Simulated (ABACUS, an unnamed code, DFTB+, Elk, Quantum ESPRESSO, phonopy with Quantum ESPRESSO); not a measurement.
## Ba3Be (Pm-3m): zone-centre modes from displaced atoms

Is this structure of Ba3Be (Pm-3m) stable at the zone centre?

Calculated with Quantum ESPRESSO 7.5; DFT PBEsol, plane waves, GBRV ultrasoft pseudopotentials (first level).

The structure was built from a prototype and need not be the compound's stable phase.

## (1) The starting structure

It takes space group Pm-3m (No. 221, cubic). Conventional cell: a = 5.740 Å, b = 5.740 Å, c = 5.740 Å, α = 90.00°, β = 90.00°, γ = 90.00°. Be has 12 Ba at 4.06 Å nearest. Ba has 8 Ba at 4.06 Å and 4 Be at 4.06 Å nearest. Farther neighbours are not listed.

## (2) A first look

A cheap run with smearing and empty bands tells whether the crystal has a gap, which sets the smearing width and the k meshes later on.

This step: DFT PBEsol, scalar-relativistic, plane waves, PAW; PAW set soft_1 (unnamed code).

File input.yaml:

```yaml
crystal:
  lattice:
    - [5.74000785, 0.0, 0.0]
    - [0.0, 5.74000785, 0.0]
    - [0.0, 0.0, 5.74000785]
  atoms:
    - { symbol: Be, position: [0.0, 0.0, 0.0] }
    - { symbol: Ba, position: [0.0, 0.5, 0.5] }
    - { symbol: Ba, position: [0.5, 0.0, 0.5] }
    - { symbol: Ba, position: [0.5, 0.5, 0.0] }
kpoints:
  mp_grid: { grid: [4, 4, 4] }
hamiltonian:
  xc: pbesol
  pseudopotentials: { kind: paw, paw: { folder: soft_1 }, xc_functional: pbe }
scf:
  occupations: { method: gaussian, width: 0.1 }
output:
  forces: true
  stress: true
  eigenvalues: true
```

Command:

```
dft run input.yaml --threads 2 --pin off --max-ram 5120MiB --backend cpu --events-out ev --progress --plain --runs-dir out
```

Numbers of over 12 decimals in the logs are rounded to 6 here.

The program printed:

```text
Engine: dft, x86_64-unknown-linux-gnu
Pseudopotentials: kind: paw
Pseudopotential: Be, paw, valence charge 2, recommended cutoff 420 eV (normal), soft_1/Be.paw
Pseudopotential: Ba, paw, valence charge 10, recommended cutoff 420 eV (normal), soft_1/Ba.paw
Functional definition: PBEsol
  exchange = pbesol_x
  correlation = pbesol_c
Crystal: 4 atoms, lattice volume = 189.120 Å³
Basis set: ecut = 420 eV, 3743 PW (Γ), exchange–correlation on 80×80×80 points (8 copies of the dense FFT grid, shifted against one another)
Bands: 20, of which v1, the nominal top of the filled ones, is band 16 counted from 1 (15 counted from 0)
Symmetry: 48 space group operations
Space group: Pm-3m (ITA 221), of the structure as read, at distance tolerance 5.7e-5 Å
k-points: 10 of 64
Non-local potential: Be, projectors of the file, l = 0: 2, l = 1: 2, l = 2: 1
Non-local potential: Ba, projectors of the file, l = 0: 3, l = 1: 2, l = 2: 2, l = 3: 2
[...]
E_smearing   = -0.033838  (= −TS)
  E_closure    = 0.000000  (closes the sum)
  Σ components = -17676.486849   (vs F -17676.486849, Δ=0.00e0)
--- Forces (eV/Å), atoms counted from 1 ---
  atom   1  Be    -0.00000000     0.00000000    -0.00000000
  atom   2  Ba     0.00000000     0.00000000     0.00000000
  atom   3  Ba     0.00000000    -0.00000000     0.00000000
  atom   4  Ba    -0.00000000    -0.00000000     0.00000000
  max |Σ_I F_I| component: 1.14e-29 eV/Å
--- Stress (GPa, compression-positive) ---
       -1.781211      -0.000000      -0.000000
        0.000000      -1.781211       0.000000
        0.000000       0.000000      -1.781211
  P = ⅓ Tr σ = -1.7812 GPa (-17.812 kbar)
--- Band table (eV; the first three rows and the last of 10) ---
  k-point 0: bands = [... 12 lower, 2.4559, 4.2725, 5.9041, 5.9041, 6.0896, 6.0896, 6.0896, 7.2239]
  k-point 1: bands = [... 12 lower, 2.8061, 4.5673, 5.4128, 6.1384, 6.1384, 6.2260, 6.3531, 7.2599]
  k-point 2: bands = [... 12 lower, 3.3920, 4.3198, 5.4267, 6.1141, 6.1141, 6.4052, 7.0974, 7.6843]
  k-point 9: bands = [... 12 lower, 3.2723, 5.4386, 5.4386, 5.4386, 6.5183, 6.5183, 6.5183, 7.8650]
[key lines of the parts left out:]
SCF converged after 8 iterations
Free energy (F): -17676.486849 eV
Fermi energy:    5.967562 eV
```

The job ended after 2.3 s (2 threads of AMD EPYC 7R43, shared host; peak memory 0.45 GiB; 3.2 s of CPU time).

Worked out from the results:

- pressure: -1.781 GPa
- volume per atom: 47.28 Å³
- gap on the k-mesh: 0 eV

No gap opens on this mesh, so smearing is kept; the start stands at -1.8 GPa.

## (3) Relaxing the cell, ABACUS PBEsol

A level has its own equilibrium cell, which is sought here; levels that aren't relaxed below take the first one's cell. Plane waves with PseudoDojo NC potentials: the basis doesn't move with the atoms and converges with the cutoff.

This step: DFT PBEsol, scalar-relativistic, plane waves, PseudoDojo norm-conserving pseudopotentials (ABACUS 3.10.1).

File relax.py:

```python
import os
import numpy as np
from ase.io import read, write
import re
import subprocess
from ase.calculators.calculator import Calculator, all_changes
from ase.data import atomic_masses, atomic_numbers
from ase.units import Bohr, GPa
from ase.constraints import FixSymmetry
from ase.optimize import BFGS
from ase.filters import FrechetCellFilter

INPUT = """INPUT_PARAMETERS
calculation scf
basis_type pw
dft_functional pbesol
ecutwfc 92.0
pseudo_dir ../pseudo
smearing_method fd
smearing_sigma 0.00735
scf_thr 1e-10
scf_nmax 200
mixing_type broyden
mixing_beta 0.5
symmetry 1
cal_force 1
cal_stress 1
"""
KPT = "K_POINTS\n0\nGamma\n8 8 8 0 0 0\n"


class Abacus(Calculator):
    implemented_properties = ['energy', 'free_energy', 'forces', 'stress']

    def calculate(self, atoms=None, properties=None, system_changes=all_changes):
        super().calculate(atoms, properties, system_changes)
        a, d = self.atoms, self.directory
        elements = list(dict.fromkeys(a.symbols))
        stru = 'ATOMIC_SPECIES\n' + ''.join(f'{e} {atomic_masses[atomic_numbers[e]]:.4f} {e}.upf\n' for e in elements)
        stru += f'\nLATTICE_CONSTANT\n{1 / Bohr:.10f}\n\nLATTICE_VECTORS\n' + ''.join('%.10f %.10f %.10f\n' % tuple(v) for v in a.cell)
        stru += '\nATOMIC_POSITIONS\nDirect\n'
        for e in elements:
            x = a.get_scaled_positions(wrap=False)[a.symbols == e]
            stru += f'\n{e}\n0.0\n{len(x)}\n' + ''.join('%.10f %.10f %.10f 1 1 1\n' % tuple(v) for v in x)
        os.makedirs(d, exist_ok=True)
        for name, text in (('INPUT', INPUT), ('KPT', KPT), ('STRU', stru)):
            open(f'{d}/{name}', 'w').write(text)
        subprocess.run('abacus > abacus.out', shell=True, cwd=d, check=True)
        log = open(f'{d}/OUT.ABACUS/running_scf.log').read()
        if 'convergence has not been achieved' in log:
            raise RuntimeError('SCF not converged')
        rows = lambda head, n, k: np.array([l.split()[-3:] for l in log.split(head)[-1].split('\n') if len(l.split()) == k and re.search(r'\d\.\d', l)][:n], float)
        self.results['energy'] = self.results['free_energy'] = float(re.findall(r'!FINAL_ETOT_IS\s+(\S+)', log)[-1])
        self.results['forces'] = rows('TOTAL-FORCE (eV/Angstrom)', len(a), 4)
        if 'TOTAL-STRESS' in log:
            self.results['stress'] = -rows('TOTAL-STRESS (KBAR)', 3, 3).flat[[0, 4, 8, 5, 2, 1]] * 0.1 * GPa


def calculator(label):
    return Abacus(directory=label)

atoms = read('POSCAR')
atoms.set_constraint(FixSymmetry(atoms, symprec=1e-3))
atoms.calc = calculator('relax')
opt = BFGS(FrechetCellFilter(atoms), trajectory='relax.traj')
if not opt.run(fmax=0.002, steps=80):
    raise RuntimeError('relaxation not converged')
print('cell', atoms.cell.cellpar().round(4), 'volume per atom', round(atoms.get_volume() / len(atoms), 4))
```

File POSCAR:

```
Be Ba
 1.0000000000000000
     5.7400078499999996    0.0000000000000000    0.0000000000000000
     0.0000000000000000    5.7400078499999996    0.0000000000000000
     0.0000000000000000    0.0000000000000000    5.7400078499999996
 Be  Ba 
   1   3
Direct
  0.0000000000000000  0.0000000000000000  0.0000000000000000
  0.0000000000000000  0.5000000000000000  0.5000000000000000
  0.5000000000000000  0.0000000000000000  0.5000000000000000
  0.5000000000000000  0.5000000000000000  0.0000000000000000
```

Command:

```
OMP_NUM_THREADS=2 python relax.py
```

The program printed:

```text
Info: Local MPI proc number: 1,OpenMP thread number: 2,Total thread number: 2,Local thread limit: 256
```

The run was cut off at its time limit.

The time allotted to this level ran out, so this level gives no phonons.

## (4) Displaced cells, Quantum ESPRESSO PBEsol

At the zone centre all cells move alike, so single atoms of the unit cell are moved, by 0.01 Å along the few directions that symmetry leaves unlike. Plane waves with GBRV ultrasoft potentials: the basis doesn't move with the atoms and converges with the cutoff. No relaxation ended before, so this is the starting cell.

This step: DFT PBEsol, plane waves, GBRV ultrasoft pseudopotentials (Quantum ESPRESSO 7.5).

File forces.py:

```python
import os
import numpy as np
from ase.io import read, write
from ase.calculators.espresso import Espresso, EspressoProfile
from glob import glob

def calculator(label):
    return Espresso(profile=EspressoProfile(command='mpirun -n 2 pw.x -nk 2', pseudo_dir=os.path.abspath('pseudo')), directory=label,
                    pseudopotentials={'Be': 'Be.upf', 'Ba': 'Ba.upf'}, kpts=(8, 8, 8),
                    input_data=dict(ecutwfc=45.0, ecutrho=270.0, occupations='smearing', smearing='fd', degauss=0.00735, conv_thr=1e-10,
                                    mixing_beta=0.7, electron_maxstep=200, tprnfor=True, tstress=False))

forces = []
for name in sorted(glob('POSCAR-*')):
    atoms = read(name, format='vasp')
    atoms.calc = calculator(name.replace('POSCAR', 'disp'))
    forces.append(atoms.get_forces())
    print(name, 'energy', round(atoms.get_potential_energy(), 6), 'eV  largest force', round(float(abs(forces[-1]).max()), 5), 'eV/A', flush=True)
np.save('forces.npy', np.array(forces))
```

POSCAR is that of step 3.

File displace.py:

```python
import phonopy
from phonopy.interface.calculator import read_crystal_structure, write_supercells_with_displacements

cell, info = read_crystal_structure('POSCAR', interface_mode='vasp')
ph = phonopy.Phonopy(cell, supercell_matrix=[1, 1, 1], primitive_matrix='P')
ph.generate_displacements(distance=0.01)
write_supercells_with_displacements('vasp', ph.supercell, ph.supercells_with_displacements)
ph.save('phonopy_disp.yaml')
print(len(ph.supercells_with_displacements), 'displaced supercells of', len(ph.supercell), 'atoms')
```

Command:

```
python displace.py
python forces.py
```

The program printed:

```text
POSCAR-001 energy -3244.472667 eV  largest force 0.00464 eV/A
POSCAR-002 energy -3244.472577 eV  largest force 0.01926 eV/A
```

The largest force components lie between 0.0046 and 0.019 eV/Å; forces this small want a tight SCF.

[end of part 1 of 2]

[Host names and launcher messages were left out of these logs when they were recorded.]

[Logs are printed without paths, hosts, clocks, repeated set-up lines and the standing remarks that a program may print on its own settings, such as how far it seeks lower states.]

[Hosts, paths, dates, database ids (printed as entryN), source tags and the programs' standing remarks are cut or masked in the printed files.]
